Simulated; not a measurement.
# Cl on Al(100): change of the work function

Aim: the work function of Al(100) at several coverages of Cl (hollow site), and the dipole that each adsorbate carries.

Program: an electronic-structure code. Level of theory: plane-wave DFT, PBE, built-in PAW, in the first sound run; inputs show where later runs differ. Results are calculated unless marked as measured.

Most raw output is cut from this account.

### Step 1. The structure

The cell holds 4 atoms: 4 Al. Cell: a = 2.864 Å, b = 2.864 Å, c = 24.075 Å, α = 90.0°, β = 90.0°, γ = 90.0°. Vacuum lies along c.

### Step 2. The clean slab

The bare slab comes first, as the zero from which every change is counted. The two lowest layers are held at bulk places and the upper ones relax. The dipole correction removes the false field that a one-sided slab makes across the periodic vacuum, so each face gets a flat vacuum level of its own.

input.yaml reads:

```yaml
crystal:
  lattice:
    - [2.8637824638, 0.0, 0.0]
    - [0.0, 2.8637824638, 0.0]
    - [0.0, 0.0, 24.075]
  atoms:
    - { symbol: Al, position: [0.5, 0.5, 0.3738317757] }
    - { symbol: Al, position: [0.0, 0.0, 0.4579439252] }
    - { symbol: Al, position: [0.5, 0.5, 0.5420560748] }
    - { symbol: Al, position: [0.0, 0.0, 0.6261682243] }
kpoints:
  mp_grid: { grid: [10, 10, 1] }
hamiltonian:
  xc: pbe
scf:
  occupations: { method: fermi_dirac, width: 0.1 }
  convergence: { dr2_threshold: 1.0e-08 }
efield:
  axis: 3
  dipole_correction: true
  ramp_position: 0.97
  ramp_width: 0.06
relax:
  f_tol: 0.02
  max_steps: 60
  constraints: [{ sites: [0, 1] }]
output:
  write_potential: true
  write_density: true
  volumetric_format: npy
```

On the command line:

```
> dft run input.yaml --threads 4 --pin off --max-ram 6144MiB --backend cpu --events-out ev --progress --plain --runs-dir out
```

Elapsed: 3.9 s, on 4 threads of Arm Neoverse V1, shared host; peak memory 0.38 GiB.

Relaxation path:

| step | energy less that of the first step (eV) | largest force component (eV/Å) |
| --- | --- | --- |
| 1 | 0.0000 | 0.1720 |
| 2 | -0.0144 | 0.0623 |
| 3 | -0.0170 | 0.0152 |

The run keeps the 8 symmetry operations that it works with, so distortions that break them were not tested.

The atoms that moved most (Å):

| atom | dx | dy | dz | length |
| --- | --- | --- | --- | --- |
| Al4 | 0.000 | 0.000 | 0.131 | 0.131 |
| Al3 | 0.000 | 0.000 | 0.080 | 0.080 |

The relaxed structure:

```xyz
4
Lattice="2.8638 0.0000 0.0000 0.0000 2.8638 0.0000 0.0000 0.0000 24.0750" Properties=species:S:1:pos:R:3
Al    1.4319    1.4319    9.0000
Al    0.0000    0.0000   11.0250
Al    1.4319    1.4319   13.1299
Al    0.0000    0.0000   15.2060
```

Numbers from this step:

```yaml
energy_at_zero_smearing: -2149.0063 eV
work_function_upper_face: 4.315 eV
dipole_along_the_normal: 7.08e-4 e·Å
```

Running mean over 2.025 Å of the planar mean; the ramp of the sawtooth is left out. Table of electron's electrostatic potential energy less the Fermi level by z:

| z (Å) | electron's electrostatic potential energy less the Fermi level (eV) |
| --- | --- |
| 3 | 4.33 |
| 4 | 4.33 |
| 5 | 4.33 |
| 6 | 4.27 |
| 7 | 3.54 |
| 8 | -0.456 |
| 9 | -4.11 |
| 10 | -4.56 |
| 11 | -4.57 |
| 12 | -4.31 |
| 13 | -4.47 |
| 14 | -4.35 |
| 15 | -4.21 |
| 16 | -1.43 |
| 17 | 3.03 |
| 18 | 4.21 |
| 19 | 4.31 |
| 20 | 4.31 |
| 21 | 4.32 |

The relaxation took 3 steps and lowered the energy by 0.017 eV; the largest force on the free atoms ends at 0.015 eV/Å.

The work function of the upper face is 4.32 eV.

### Step 3. The covered slab, k-mesh 3×3×1, coverage 0.0625 ML

System of this step: Cl/Al(100). The cell holds 65 atoms: 64 Al and 1 Cl. Cell: a = 11.455 Å, b = 11.455 Å, c = 25.382 Å, α = 90.0°, β = 90.0°, γ = 90.0°. Vacuum lies along c.

The clean slab as it ended is repeated in the plane and the adsorbate is set on one face; the cell's size fixes the coverage, and the k-mesh shrinks with it to keep the sampling density about even. Adsorbate and upper layers relax, since the dipole depends on the height.

input.yaml reads:

```yaml
crystal:
  lattice:
    - [11.4551298552, 0.0, 0.0]
    - [0.0, 11.4551298552, 0.0]
    - [0.0, 0.0, 25.3815863398]
  atoms:
    - { symbol: Al, position: [0.125, 0.125, 0.3545877661] }
    - { symbol: Al, position: [0.0, 0.0, 0.4343700134] }
    - { symbol: Al, position: [0.125, 0.125, 0.5172993127] }
    - { symbol: Al, position: [0.0, 0.0, 0.5990958305] }
    - { symbol: Al, position: [0.125, 0.375, 0.3545877661] }
    - { symbol: Al, position: [0.0, 0.25, 0.4343700134] }
    - { symbol: Al, position: [0.125, 0.375, 0.5172993127] }
    - { symbol: Al, position: [0.0, 0.25, 0.5990958305] }
[... 53 atom lines left out ...]
    - { symbol: Al, position: [0.75, 0.75, 0.4343700134] }
    - { symbol: Al, position: [0.875, 0.875, 0.5172993127] }
    - { symbol: Al, position: [0.75, 0.75, 0.5990958305] }
    - { symbol: Cl, position: [0.125, 0.125, 0.6454122339] }
kpoints:
  mp_grid: { grid: [3, 3, 1] }
hamiltonian:
  xc: pbe
scf:
  occupations: { method: fermi_dirac, width: 0.1 }
  convergence: { dr2_threshold: 1.0e-08 }
efield:
  axis: 3
  dipole_correction: true
  ramp_position: 0.97
  ramp_width: 0.06
relax:
  f_tol: 0.02
  max_steps: 60
  constraints:
    - { sites: [0, 1, 4, 5, 8, 9, 12, 13, 16, 17, 20, 21, 24, 25, 28, 29, 32, 33, 36, 37, 40, 41, 44, 45, 48, 49, 52, 53, 56, 57, 60, 61] }
output:
  bader: true
  write_potential: true
  write_density: true
  volumetric_format: npy
```

Wall time 8.3 min (4 threads); peak memory 3.7 GiB.

This run has no spin polarisation although its electron count is odd.

The steps of the relaxation:

| step | energy less that of the first step (eV) | largest force component (eV/Å) |
| --- | --- | --- |
| 1 | 0.0000 | 3.9367 |
| 2 | -1.0318 | 2.2199 |
| 3 | -1.4618 | 0.9288 |
| 4 | -1.5870 | 0.2215 |
| 5 | -1.6071 | 0.1192 |
| 6 | -1.6102 | 0.0143 |

Forces are held to the 8 operations that the run works with; a distortion that breaks them can't arise in this run.

The atoms that moved most (Å):

| atom | dx | dy | dz | length |
| --- | --- | --- | --- | --- |
| Cl65 | 0.000 | 0.000 | 0.578 | 0.578 |
| Al24 | 0.052 | 0.052 | -0.144 | 0.162 |
| Al20 | 0.052 | -0.052 | -0.144 | 0.162 |
| Al8 | -0.052 | 0.052 | -0.144 | 0.162 |
| Al4 | -0.052 | -0.052 | -0.144 | 0.162 |
| Al64 | 0.000 | 0.000 | -0.131 | 0.131 |
| Al44 | 0.000 | 0.000 | -0.131 | 0.131 |
| Al60 | 0.000 | 0.000 | -0.131 | 0.131 |

This step gave:

- energy at zero smearing: -35465.7149 eV
- work function, upper face: 4.442 eV
- work function, lower face: 4.304 eV
- dipole along the normal: -0.1002 e·Å
- step between the vacuum levels: 0.1381 eV

Running mean over 2.025 Å of the planar mean; the ramp of the sawtooth is left out. Table of electron's electrostatic potential energy less the Fermi level by z:

z (Å), electron's electrostatic potential energy less the Fermi level (eV) and a bar from the least value:
```
      3.5       4.30 ##############################
      4.0       4.30 ##############################
      4.5       4.30 ##############################
      5.0       4.30 ##############################
      5.5       4.29 #############################
      6.0       4.24 #############################
      6.5       4.07 #############################
      7.0       3.50 ###########################
      7.5       1.88 ######################
      8.0      -0.52 ##############
      8.5      -2.82 ######
      9.0      -4.18 #
      9.5      -4.50 
     10.0      -4.56 
     10.5      -4.58 
     11.0      -4.58 
     11.5      -4.61 
     12.0      -4.61 
     12.5      -4.60 
     13.0      -4.57 
     13.5      -4.51 
     14.0      -4.49 
     14.5      -4.47 
     15.0      -4.29 #
     15.5      -3.27 ####
     16.0      -1.22 ###########
     16.5       1.05 ###################
     17.0       2.85 #########################
     17.5       3.64 ###########################
     18.0       4.06 #############################
     18.5       4.33 ##############################
     19.0       4.42 ##############################
     19.5       4.44 ##############################
     20.0       4.44 ##############################
     20.5       4.44 ##############################
     21.0       4.44 ##############################
     21.5       4.44 ##############################
     22.0       4.44 ##############################
```

The relaxation took 6 steps and lowered the energy by 1.6 eV; the largest force on the free atoms ends at 0.014 eV/Å.

The covered face has 4.44 eV, +0.13 eV against the clean one; the bare back face has moved by -0.03 eV, a measure of how thin the slab is.

### Step 4. The covered slab, k-mesh 4×4×1, coverage 0.111 ML

System of this step: Cl/Al(100). The cell holds 37 atoms: 36 Al and 1 Cl. Cell: a = 8.591 Å, b = 8.591 Å, c = 25.382 Å, α = 90.0°, β = 90.0°, γ = 90.0°. Vacuum lies along c.

Another coverage, to see how the dipoles act on each other as their distance changes.

input.yaml reads:

```yaml
crystal:
  lattice:
    - [8.5913473914, 0.0, 0.0]
    - [0.0, 8.5913473914, 0.0]
    - [0.0, 0.0, 25.3815863398]
  atoms:
    - { symbol: Al, position: [0.1666666667, 0.1666666667, 0.3545877661] }
    - { symbol: Al, position: [0.0, 0.0, 0.4343700134] }
    - { symbol: Al, position: [0.1666666667, 0.1666666667, 0.5172993127] }
    - { symbol: Al, position: [0.0, 0.0, 0.5990958305] }
    - { symbol: Al, position: [0.1666666667, 0.5, 0.3545877661] }
    - { symbol: Al, position: [0.0, 0.3333333333, 0.4343700134] }
    - { symbol: Al, position: [0.1666666667, 0.5, 0.5172993127] }
    - { symbol: Al, position: [0.0, 0.3333333333, 0.5990958305] }
[... 25 atom lines left out ...]
    - { symbol: Al, position: [0.6666666667, 0.6666666667, 0.4343700134] }
    - { symbol: Al, position: [0.8333333333, 0.8333333333, 0.5172993127] }
    - { symbol: Al, position: [0.6666666667, 0.6666666667, 0.5990958305] }
    - { symbol: Cl, position: [0.1666666667, 0.1666666667, 0.6454122339] }
kpoints:
  mp_grid: { grid: [4, 4, 1] }
hamiltonian:
  xc: pbe
scf:
  occupations: { method: fermi_dirac, width: 0.1 }
  convergence: { dr2_threshold: 1.0e-08 }
efield:
  axis: 3
  dipole_correction: true
  ramp_position: 0.97
  ramp_width: 0.06
relax:
  f_tol: 0.02
  max_steps: 60
  constraints:
    - { sites: [0, 1, 4, 5, 8, 9, 12, 13, 16, 17, 20, 21, 24, 25, 28, 29, 32, 33] }
output:
  bader: true
  write_potential: true
  write_density: true
  volumetric_format: npy
```

Wall time 4.2 min (4 threads); peak memory 3.4 GiB; 16 min of CPU time.

The steps of the relaxation:

| step | energy less that of the first step (eV) | largest force component (eV/Å) |
| --- | --- | --- |
| 1 | 0.0000 | 3.9408 |
| 2 | -0.9784 | 2.2329 |
| 3 | -1.3961 | 0.9669 |
| 4 | -1.5240 | 0.2557 |
| 5 | -1.5527 | 0.0272 |
| 6 | -1.5533 | 0.0264 |
| 7 | -1.5538 | 0.0011 |

Forces are held to the 8 operations that the run works with; a distortion that breaks them can't arise in this run.

The atoms that moved most (Å):

| atom | dx | dy | dz | length |
| --- | --- | --- | --- | --- |
| Cl37 | 0.000 | 0.000 | 0.563 | 0.563 |
| Al4 | -0.051 | -0.051 | -0.150 | 0.166 |
| Al16 | 0.051 | -0.051 | -0.150 | 0.166 |
| Al8 | -0.051 | 0.051 | -0.150 | 0.166 |
| Al20 | 0.051 | 0.051 | -0.150 | 0.166 |
| Al36 | 0.000 | 0.000 | -0.152 | 0.152 |
| Al19 | 0.009 | 0.009 | -0.125 | 0.126 |
| Al23 | 0.009 | -0.009 | -0.125 | 0.126 |

Final coordinates:

```xyz
37
Lattice="8.5913 0.0000 0.0000 0.0000 8.5913 0.0000 0.0000 0.0000 25.3816" Properties=species:S:1:pos:R:3
Al    1.4319    1.4319    9.0000
Al    0.0000    0.0000   11.0250
Al    1.4319    1.4319   13.0885
Al   -0.0507   -0.0507   15.0557
Al    1.4319    4.2957    9.0000
Al    0.0000    2.8638   11.0250
Al    1.4319    4.3080   13.0405
Al   -0.0507    2.9145   15.0557
Al    1.4319    7.1595    9.0000
Al    0.0000    5.7276   11.0250
Al    1.4319    7.1471   13.0405
Al    0.0020    5.7276   15.0868
Al    4.2957    1.4319    9.0000
Al    2.8638    0.0000   11.0250
Al    4.3080    1.4319   13.0405
Al    2.9145   -0.0507   15.0557
Al    4.2957    4.2957    9.0000
Al    2.8638    2.8638   11.0250
Al    4.3046    4.3046   13.0050
Al    2.9145    2.9145   15.0557
Al    4.2957    7.1595    9.0000
Al    2.8638    5.7276   11.0250
Al    4.3046    7.1506   13.0050
Al    2.8618    5.7276   15.0868
Al    7.1595    1.4319    9.0000
Al    5.7276    0.0000   11.0250
Al    7.1471    1.4319   13.0405
Al    5.7276    0.0020   15.0868
Al    7.1595    4.2957    9.0000
Al    5.7276    2.8638   11.0250
Al    7.1506    4.3046   13.0050
Al    5.7276    2.8618   15.0868
Al    7.1595    7.1595    9.0000
Al    5.7276    5.7276   11.0250
Al    7.1506    7.1506   13.0050
Al    5.7276    5.7276   15.0539
Cl    1.4319    1.4319   16.9442
```

This step gave:

| Quantity | Value |
| --- | --- |
| energy at zero smearing | -20422.4367 eV |
| work function, upper face | 4.528 eV |
| work function, lower face | 4.294 eV |
| dipole along the normal | -0.09568 e·Å |
| step between the vacuum levels | 0.2346 eV |

The relaxation took 7 steps and lowered the energy by 1.6 eV; the largest force on the free atoms ends at 0.0011 eV/Å.

The covered face has 4.53 eV, +0.21 eV against the clean one; the bare back face has moved by -0.04 eV, a measure of how thin the slab is.

### Step 5. The covered slab, k-mesh 5×5×1, coverage 0.25 ML

System of this step: Cl/Al(100). The cell holds 17 atoms: 16 Al and 1 Cl. Cell: a = 5.728 Å, b = 5.728 Å, c = 25.382 Å, α = 90.0°, β = 90.0°, γ = 90.0°. Vacuum lies along c.

input.yaml reads:

```yaml
crystal:
  lattice:
    - [5.7275649276, 0.0, 0.0]
    - [0.0, 5.7275649276, 0.0]
    - [0.0, 0.0, 25.3815863398]
  atoms:
    - { symbol: Al, position: [0.25, 0.25, 0.3545877661] }
    - { symbol: Al, position: [0.0, 0.0, 0.4343700134] }
    - { symbol: Al, position: [0.25, 0.25, 0.5172993127] }
    - { symbol: Al, position: [0.0, 0.0, 0.5990958305] }
    - { symbol: Al, position: [0.25, 0.75, 0.3545877661] }
    - { symbol: Al, position: [0.0, 0.5, 0.4343700134] }
    - { symbol: Al, position: [0.25, 0.75, 0.5172993127] }
    - { symbol: Al, position: [0.0, 0.5, 0.5990958305] }
    - { symbol: Al, position: [0.75, 0.25, 0.3545877661] }
    - { symbol: Al, position: [0.5, 0.0, 0.4343700134] }
    - { symbol: Al, position: [0.75, 0.25, 0.5172993127] }
    - { symbol: Al, position: [0.5, 0.0, 0.5990958305] }
    - { symbol: Al, position: [0.75, 0.75, 0.3545877661] }
    - { symbol: Al, position: [0.5, 0.5, 0.4343700134] }
    - { symbol: Al, position: [0.75, 0.75, 0.5172993127] }
    - { symbol: Al, position: [0.5, 0.5, 0.5990958305] }
    - { symbol: Cl, position: [0.25, 0.25, 0.6454122339] }
kpoints:
  mp_grid: { grid: [5, 5, 1] }
hamiltonian:
  xc: pbe
scf:
  occupations: { method: fermi_dirac, width: 0.1 }
  convergence: { dr2_threshold: 1.0e-08 }
efield:
  axis: 3
  dipole_correction: true
  ramp_position: 0.97
  ramp_width: 0.06
relax:
  f_tol: 0.02
  max_steps: 60
  constraints: [{ sites: [0, 1, 4, 5, 8, 9, 12, 13] }]
output:
  bader: true
  dos: { projected: true, e_range: [-8, 4] }
  write_potential: true
  write_density: true
  volumetric_format: npy
  elf: true
```

Wall time 74 s (4 threads); peak memory 1.2 GiB; 4.8 min of CPU time.

Step by step:

| step | energy less that of the first step (eV) | largest force component (eV/Å) |
| --- | --- | --- |
| 1 | 0.0000 | 3.7893 |
| 2 | -0.8673 | 2.0754 |
| 3 | -1.2776 | 0.7808 |
| 4 | -1.3633 | 0.3106 |
| 5 | -1.3608 | 0.3610 |
| 6 | -1.3843 | 0.0326 |
| 7 | -1.3845 | 0.0046 |

Relaxation step 5 was tried and not accepted.

Forces are held to the 8 operations that the run works with; a distortion that breaks them can't arise in this run.

The atoms that moved most (Å):

| atom | dx | dy | dz | length |
| --- | --- | --- | --- | --- |
| Cl17 | 0.000 | 0.000 | 0.654 | 0.654 |
| Al3 | 0.000 | 0.000 | 0.092 | 0.092 |
| Al15 | 0.000 | 0.000 | -0.090 | 0.090 |
| Al4 | -0.062 | -0.062 | -0.009 | 0.089 |
| Al8 | -0.062 | 0.062 | -0.009 | 0.089 |
| Al12 | 0.062 | -0.062 | -0.009 | 0.089 |
| Al16 | 0.062 | 0.062 | -0.009 | 0.089 |
| Al11 | 0.000 | 0.000 | 0.027 | 0.027 |

Final coordinates:

```xyz
17
Lattice="5.7276 0.0000 0.0000 0.0000 5.7276 0.0000 0.0000 0.0000 25.3816" Properties=species:S:1:pos:R:3
Al    1.4319    1.4319    9.0000
Al    0.0000    0.0000   11.0250
Al    1.4319    1.4319   13.2221
Al   -0.0624   -0.0624   15.1969
Al    1.4319    4.2957    9.0000
Al    0.0000    2.8638   11.0250
Al    1.4319    4.2957   13.1565
Al   -0.0624    2.9262   15.1969
Al    4.2957    1.4319    9.0000
Al    2.8638    0.0000   11.0250
Al    4.2957    1.4319   13.1565
Al    2.9262   -0.0624   15.1969
Al    4.2957    4.2957    9.0000
Al    2.8638    2.8638   11.0250
Al    4.2957    4.2957   13.0396
Al    2.9262    2.9262   15.1969
Cl    1.4319    1.4319   17.0356
```

The density of states has structure finer than the step of the table below, so its rows give means over 0.25 eV, whole bins alone (the curve runs from -8 to 1.98 eV). Peaks (eV: height): -4.600: 39.0, -4.120: 21.1, -1.980: 16.9, -1.770: 16.6, 0.660: 19.2, 1.530: 19.6, 1.860: 25.7.

The density of states by energy, zero at the Fermi level; means over each step:

| energy (eV) | density of states (states/eV a cell) |
| --- | --- |
| -7.75 | 3.17 |
| -7.50 | 4.39 |
| -7.25 | 3.21 |
| -7.00 | 4.07 |
| -6.75 | 4.25 |
| -6.50 | 3.82 |
| -6.25 | 5.31 |
| -6.00 | 6.63 |
| -5.75 | 4.60 |
| -5.50 | 3.38 |
| -5.25 | 5.52 |
| -5.00 | 8.85 |
| -4.75 | 5.78 |
| -4.50 | 9.29 |
| -4.25 | 7.67 |
| -4.00 | 6.75 |
| -3.75 | 5.39 |
| -3.50 | 6.26 |
| -3.25 | 6.51 |
| -3.00 | 5.96 |
| -2.75 | 7.08 |
| -2.50 | 5.26 |
| -2.25 | 6.56 |
| -2.00 | 8.16 |
| -1.75 | 8.56 |
| -1.50 | 5.49 |
| -1.25 | 5.46 |
| -1.00 | 7.97 |
| -0.75 | 8.89 |
| -0.50 | 6.76 |
| -0.25 | 6.50 |
| 0.00 | 7.69 |
| 0.25 | 6.62 |
| 0.50 | 7.29 |
| 0.75 | 11.3 |
| 1.00 | 4.31 |
| 1.25 | 5.98 |
| 1.50 | 11.3 |
| 1.75 | 10.2 |

The relaxation took 7 steps and lowered the energy by 1.4 eV; the largest force on the free atoms ends at 0.0046 eV/Å.

By hand: a sheet of dipoles makes a step −p/(ε₀A) in the electron's potential. With e/ε₀ = 180.95 V·Å, p = -0.07808 e·Å and A = 32.80 Å², that is −180.95 × (-0.07808) / 32.80 = +0.431 eV, and the two vacuum levels of the run differ by +0.431 eV.

The covered face has 4.75 eV, +0.43 eV against the clean one; the bare back face has moved by -0.01 eV, a measure of how thin the slab is.

### Step 6. The covered slab, k-mesh 5×5×1, coverage 0.5 ML

System of this step: Cl/Al(100). The cell holds 18 atoms: 16 Al and 2 Cl. Its edges and angles: a = 5.728 Å, b = 5.728 Å, c = 25.382 Å, α = 90.0°, β = 90.0°, γ = 90.0°. Vacuum lies along c.

input.yaml, as its differences from that of step 5:

```diff
@@ -23,2 +23,3 @@
     - { symbol: Cl, position: [0.25, 0.25, 0.6454122339] }
+    - { symbol: Cl, position: [0.75, 0.75, 0.6454122339] }
 kpoints:
@@ -45,2 +46 @@
   volumetric_format: npy
-  elf: true
```

It took 78 s on 4 threads; peak memory 1.2 GiB.

Step by step:

| step | energy less that of the first step (eV) | largest force component (eV/Å) |
| --- | --- | --- |
| 1 | 0.0000 | 3.8964 |
| 2 | -1.6615 | 2.2914 |
| 3 | -2.5800 | 0.9579 |
| 4 | -2.8050 | 0.2003 |
| 5 | -2.8575 | 0.1460 |
| 6 | -2.8653 | 0.0345 |
| 7 | -2.8659 | 0.0036 |

The run keeps the 16 symmetry operations that it works with, so distortions that break them were not tested.

The atoms that moved most (Å):

| atom | dx | dy | dz | length |
| --- | --- | --- | --- | --- |
| Cl18 | 0.000 | 0.000 | 0.732 | 0.732 |
| Cl17 | 0.000 | 0.000 | 0.732 | 0.732 |
| Al7 | 0.000 | 0.000 | 0.037 | 0.037 |
| Al11 | 0.000 | 0.000 | 0.037 | 0.037 |
| Al12 | 0.000 | 0.000 | -0.036 | 0.036 |
| Al16 | 0.000 | 0.000 | -0.036 | 0.036 |
| Al8 | 0.000 | 0.000 | -0.036 | 0.036 |
| Al4 | 0.000 | 0.000 | -0.036 | 0.036 |

The relaxed structure:

```cif
data_structure
_symmetry_space_group_name_H-M 'P 1'
_symmetry_Int_Tables_number 1
_cell_length_a 5.7276
_cell_length_b 5.7276
_cell_length_c 25.3816
_cell_angle_alpha 90.000
_cell_angle_beta 90.000
_cell_angle_gamma 90.000
_cell_volume 832.64
loop_
_atom_site_label
_atom_site_type_symbol
_atom_site_fract_x
_atom_site_fract_y
_atom_site_fract_z
_atom_site_occupancy
Al1 Al 0.25000 0.25000 0.35459 1
Al2 Al 0.00000 0.00000 0.43437 1
Al3 Al 0.25000 0.25000 0.51693 1
Al4 Al 0.00000 0.00000 0.59769 1
Al5 Al 0.25000 0.75000 0.35459 1
Al6 Al 0.00000 0.50000 0.43437 1
Al7 Al 0.25000 0.75000 0.51877 1
Al8 Al 0.00000 0.50000 0.59769 1
Al9 Al 0.75000 0.25000 0.35459 1
Al10 Al 0.50000 0.00000 0.43437 1
Al11 Al 0.75000 0.25000 0.51877 1
Al12 Al 0.50000 0.00000 0.59769 1
Al13 Al 0.75000 0.75000 0.35459 1
Al14 Al 0.50000 0.50000 0.43437 1
Al15 Al 0.75000 0.75000 0.51693 1
Al16 Al 0.50000 0.50000 0.59769 1
Cl17 Cl 0.25000 0.25000 0.67427 1
Cl18 Cl 0.75000 0.75000 0.67427 1
```

The relaxation took 7 steps and lowered the energy by 2.9 eV; the largest force on the free atoms ends at 0.0036 eV/Å.

The covered face has 5.17 eV, +0.85 eV against the clean one; the bare back face has moved by -0.02 eV, a measure of how thin the slab is.

(Continued in part 2 of 2.)

[Logs are printed without paths, hosts, clocks, repeated set-up lines and the standing remarks that a program may print on its own settings, such as how far it seeks lower states.]

[Hosts, paths, dates, database ids (printed as entryN), source tags and the programs' standing remarks are cut or masked in the printed files.]

[Maps of the electrostatic potential energy from the program leave out the sawtooth potential of an applied field or a dipole correction, so their vacuum need not be flat; planar profiles and work functions include it.]

[The density of states shown here was stored with 400 of the rows of the run's finer table, so its peaks can read low, often by over a quarter, or be missed, and its means over a window can be off by a tenth or more.]
